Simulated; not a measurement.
# What other settings do to the phonons of NbTe2 monolayer (2H)

Aim: a phonon run on NbTe2 monolayer (2H) at the usual settings, then tests of other inputs against it.

Program: an electronic-structure code. Level of theory: DFT PBE, scalar-relativistic, plane waves, PAW. Results are calculated unless marked as measured.

Most raw output is cut from this account.

## 1. Starting point

The cell holds 3 atoms: 1 Nb and 2 Te. Its edges and angles: a = 3.694 Å, b = 3.694 Å, c = 31.000 Å, α = 90.0°, β = 90.0°, γ = 120.0°. Vacuum lies along c.

## 2. Modes at Γ

The cell comes from relaxations at this level that are not shown. The zone centre comes first: it holds the modes that light can see, as far as symmetry allows. No field response is asked, since the mesh shows no gap.

Input file input.yaml:

```yaml
crystal:
  lattice:
    - [3.6941741295, 0.0, 0.0]
    - [-1.8470870647, 3.1992486421, 0.0]
    - [0.0, 0.0, 31.0]
  atoms:
    - { symbol: Nb, position: [0.3333333333, 0.6666666667, 0.3225806452] }
    - { symbol: Te, position: [0.6666666667, 0.3333333333, 0.3819730431] }
    - { symbol: Te, position: [0.6666666667, 0.3333333333, 0.2631882473] }
  periodic: [true, true, false]
kpoints:
  mp_grid: { grid: [18, 18, 1] }
hamiltonian:
  xc: pbe
scf:
  occupations: { method: methfessel_paxton, width: 0.15 }
output:
  eigenvalues: true
phonons:
  method: dfpt
```

Run with:

```console
> dft run input.yaml --threads 8 --pin off --max-ram 14336MiB --backend cpu --events-out ev --progress --plain --runs-dir out
```

The job ended after 98 s (8 threads of Arm Neoverse V2, shared host; peak memory 3.1 GiB; 12 min of CPU time).

Numbers from this step:

- gap on the k-mesh: 0 eV
- sum-rule residual before enforcement: 1.03e-4 eV/Å²
- point group: -6m2
- area per atom: 3.94 Å²
- highest optical mode at the zone centre (no LO-TO term): 241.2 cm⁻¹
- lowest optical zone-centre mode: 90.56 cm⁻¹

Patterns of degenerate modes are one choice out of their space. Modes at Γ, with each element's share of the kinetic energy:

| mode | frequency (cm⁻¹) | symmetry | Nb % | Te % |
| --- | --- | --- | --- | --- |
| 1 | 0.0 | acoustic | 27 | 73 |
| 2 | 0.0 | acoustic | 27 | 73 |
| 3 | 0.0 | acoustic | 27 | 73 |
| 4 | 90.6 | E'' | 0 | 100 |
| 5 | 90.6 | E'' | 0 | 100 |
| 6 | 155.6 | A1' | 0 | 100 |
| 7 | 199.7 | E' | 73 | 27 |
| 8 | 199.7 | E' | 73 | 27 |
| 9 | 241.2 | A2'' | 73 | 27 |

Displacements in mode 4 (90.6 cm⁻¹), the largest set to 1:
```
Nb1  0.00  0.00  0.00
Te2  0.19  1.00  0.00
Te3 -0.19 -1.00  0.00
```

Displacements in mode 9 (241.2 cm⁻¹), the largest set to 1:
```
Nb1  0.00  0.00  1.00
Te2  0.00  0.00 -0.36
Te3  0.00  0.00 -0.36
```

Before it was imposed, the acoustic sum rule was missed by 1.0e-4 eV/Å². Small misses are needed for a sound result but don't prove that mesh and cutoff are converged. The lowest optical mode is real, 90.6 cm⁻¹.

## 3. Response at finite wavevector

Stability and thermal properties need the whole zone. Linear response on a 4×4×1 q mesh gives force constants as far as a supercell of that size would.

input.yaml: that of step 2 with these lines changed.

```diff
@@ -11,3 +11,3 @@
 kpoints:
-  mp_grid: { grid: [18, 18, 1] }
+  mp_grid: { grid: [20, 20, 1] }
 hamiltonian:
@@ -20 +20,10 @@
   method: dfpt
+  qmesh: [4, 4, 1]
+  temperatures: { t_max: 1000, t_step: 50 }
+  qpath:
+    path:
+      - [0.0, 0.0, 0.0]
+      - [0.5, 0.0, 0.0]
+      - [0.33333333, 0.33333333, 0.0]
+      - [0.0, 0.0, 0.0]
+    npoints: 10
```

The job ended after 14 min (8 threads; peak memory 7.6 GiB).

This step gave:

* sum-rule residual before enforcement: 8.14e-5 eV/Å²
* lowest frequency on the path: -85.27 cm⁻¹
* highest frequency on the path or at a solved wavevector: 241.3 cm⁻¹
* highest optical mode at the zone centre (no LO-TO term): 241.3 cm⁻¹
* lowest mode on the q mesh (acoustic modes at Γ apart): -79.33 cm⁻¹

Frequencies (cm⁻¹) solved at each irreducible wavevector; negative means imaginary. Frequencies by wavevector, by row:

| q in reciprocal lattice units | star | mode 1 | mode 2 | mode 3 | mode 4 | mode 5 | mode 6 | mode 7 | mode 8 | mode 9 |
| --- | --- | --- | --- | --- | --- | --- | --- | --- | --- | --- |
| 0 0 0 | 1 | 0 | 0 | 0 | 90.6 | 90.6 | 155.6 | 199.8 | 199.8 | 241.3 |
| 0 0.25 0 | 6 | -79.3 | 36 | 38.4 | 103.6 | 116.6 | 124.4 | 145.7 | 172.3 | 221.1 |
| 0 -0.5 0 | 3 | -34 | 71.9 | 76.5 | 109.9 | 130.5 | 138 | 142.5 | 182.1 | 200.8 |
| 0.25 0.25 0 | 6 | 40.1 | 71.2 | 75.3 | 121.1 | 130.1 | 130.1 | 141.3 | 187.8 | 201.1 |

Symmetry leaves 4 wavevectors to solve. The lowest mode among them, the acoustic zeros apart, lies at q = (0, 0.25, 0) and is imaginary, 79.3i cm⁻¹, so the energy falls along it. Between them the interpolated path dips to 85i cm⁻¹.

## 4. Test: fixed occupations

The change under test: fixed occupations. Fixed occupations suit insulators. Against the base run the input also has a 2×2×1 q mesh, a 18×18×1 k mesh and a cap on SCF iterations.

input.yaml: that of step 3 with these lines changed.

```diff
@@ -11,3 +11,3 @@
 kpoints:
-  mp_grid: { grid: [20, 20, 1] }
+  mp_grid: { grid: [18, 18, 1] }
 hamiltonian:
@@ -15,3 +15,4 @@
 scf:
-  occupations: { method: methfessel_paxton, width: 0.15 }
+  occupations: { method: fixed }
+  max_iter: 70
 output:
@@ -20,3 +21,3 @@
   method: dfpt
-  qmesh: [4, 4, 1]
+  qmesh: [2, 2, 1]
   temperatures: { t_max: 1000, t_step: 50 }
```

Wall time 0.05 s (8 threads); peak memory 0.076 GiB.

The program refused the input before any cycle.

The program's message: “Error: inconsistent input (scf.occupations.method, magnetization): a σ = 0 step fill (method: fixed, or a smearing width below the step floor) cannot realise an odd electron count (45) without a locke …”

The fault put into the input: fixed occupations on a metal.

## 5. Test: shifted k mesh

The change under test: shifted k mesh. A shifted mesh samples other points and can lower the symmetry. Against the base run the input also has a 2×2×1 q mesh and a 18×18×1 k mesh.

input.yaml: that of step 4 with these lines changed.

```diff
@@ -11,3 +11,3 @@
 kpoints:
-  mp_grid: { grid: [18, 18, 1] }
+  mp_grid: { grid: [18, 18, 1], shift: [0.5, 0.5, 0.5] }
 hamiltonian:
@@ -15,4 +15,3 @@
 scf:
-  occupations: { method: fixed }
-  max_iter: 70
+  occupations: { method: methfessel_paxton, width: 0.15 }
 output:
```

Elapsed: 10 min, on 8 threads; peak memory 4.1 GiB; 81 min of CPU time.

This step gave:

* sum-rule residual before enforcement: 2.68e-4 eV/Å²
* lowest frequency on the path: -57.35 cm⁻¹
* lowest mode on the q mesh (acoustic modes at Γ apart): -34.2 cm⁻¹

Frequencies (cm⁻¹) solved at each irreducible wavevector; negative means imaginary. Frequencies by wavevector, by row:

| q in reciprocal lattice units | star | mode 1 | mode 2 | mode 3 | mode 4 | mode 5 | mode 6 | mode 7 | mode 8 | mode 9 |
| --- | --- | --- | --- | --- | --- | --- | --- | --- | --- | --- |
| 0 0 0 | 1 | 0 | 0 | 0 | 90.6 | 90.6 | 155.6 | 199.9 | 199.9 | 241.3 |
| 0 -0.5 0 | 2 | -34.2 | 71.9 | 76.5 | 109.9 | 130.5 | 138.1 | 142.5 | 182.1 | 200.8 |
| -0.5 -0.5 0 | 1 | -34.2 | 71.9 | 76.5 | 109.9 | 130.5 | 138.1 | 142.5 | 182.1 | 200.8 |

Patterns of degenerate modes are one choice out of their space. Modes at Γ, with each element's share of the kinetic energy:

| mode | frequency (cm⁻¹) | symmetry | Nb % | Te % |
| --- | --- | --- | --- | --- |
| 1 | 0.0 | acoustic | 27 | 73 |
| 2 | 0.0 | acoustic | 27 | 73 |
| 3 | 0.0 | acoustic | 27 | 73 |
| 4 | 90.6 | E'' | 0 | 100 |
| 5 | 90.6 | E'' | 0 | 100 |
| 6 | 155.6 | A1' | 0 | 100 |
| 7 | 199.9 | E' | 73 | 27 |
| 8 | 199.9 | E' | 73 | 27 |
| 9 | 241.3 | A2'' | 73 | 27 |

With shifted k mesh the modes at Γ move by up to 0.2 cm⁻¹.

## 6. Test: a typed displacement of 0.08 Å

The change under test: a typed displacement of 0.08 Å. A short step drowns in force noise and a long one picks up anharmonic terms. Against the base run the input also has finite displacements, to which this key belongs, in place of linear response, in a 2×2×1 supercell and a 18×18×1 k mesh.

input.yaml: that of step 5 with these lines changed.

```diff
@@ -11,3 +11,3 @@
 kpoints:
-  mp_grid: { grid: [18, 18, 1], shift: [0.5, 0.5, 0.5] }
+  mp_grid: { grid: [18, 18, 1] }
 hamiltonian:
@@ -19,4 +19,4 @@
 phonons:
-  method: dfpt
-  qmesh: [2, 2, 1]
+  method: fd
+  supercell: [2, 2, 1]
   temperatures: { t_max: 1000, t_step: 50 }
@@ -29 +29,2 @@
     npoints: 10
+  amplitude: 0.08
```

Wall time 4.9 min (8 threads); peak memory 7.3 GiB.

The run was cut off at the time limit after its SCF cycle had converged; no result of it is taken.

The program's message: “Warning: RAYON”

## 7. What came out

| Property | Result |
| --- | --- |
| highest optical mode at the zone centre (no LO-TO term), base | 241 cm⁻¹ |
| lowest optical zone-centre mode, base | 90.6 cm⁻¹ |
| highest optical mode at the zone centre (no LO-TO term), shifted k mesh | 241 cm⁻¹ |
| lowest optical zone-centre mode, shifted k mesh | 90.6 cm⁻¹ |

**Reading.** With fixed occupations the run was refused at the start: fixed occupations on a metal. With shifted k mesh the modes at Γ move by up to 0.2 cm⁻¹. With a typed displacement of 0.08 Å the run was stopped at its time limit after 296 s, which says nothing on the setting. The base run itself has imaginary modes: it ran to its end, but the structure is not a minimum. With no gap, or one that is small against the smearing, the frequencies hang on the k mesh and the smearing, most of all near Kohn anomalies. The phonon runs are without spin polarisation, although the cell has an odd electron count. In a sheet or slab the interpolated bending branch near Γ is rough, since the rotational sum rule isn't imposed. Spin-orbit coupling is left out, which can matter for the heavy elements here. The starting cell was built on a prototype and not taken from a measurement. These are harmonic frequencies at zero temperature: anharmonic shifts, linewidths and thermal expansion are left out.

[Logs are printed without paths, hosts, clocks, repeated set-up lines and the standing remarks that a program may print on its own settings, such as how far it seeks lower states.]

[Hosts, paths, dates, database ids (printed as entryN), source tags and the programs' standing remarks are cut or masked in the printed files.]
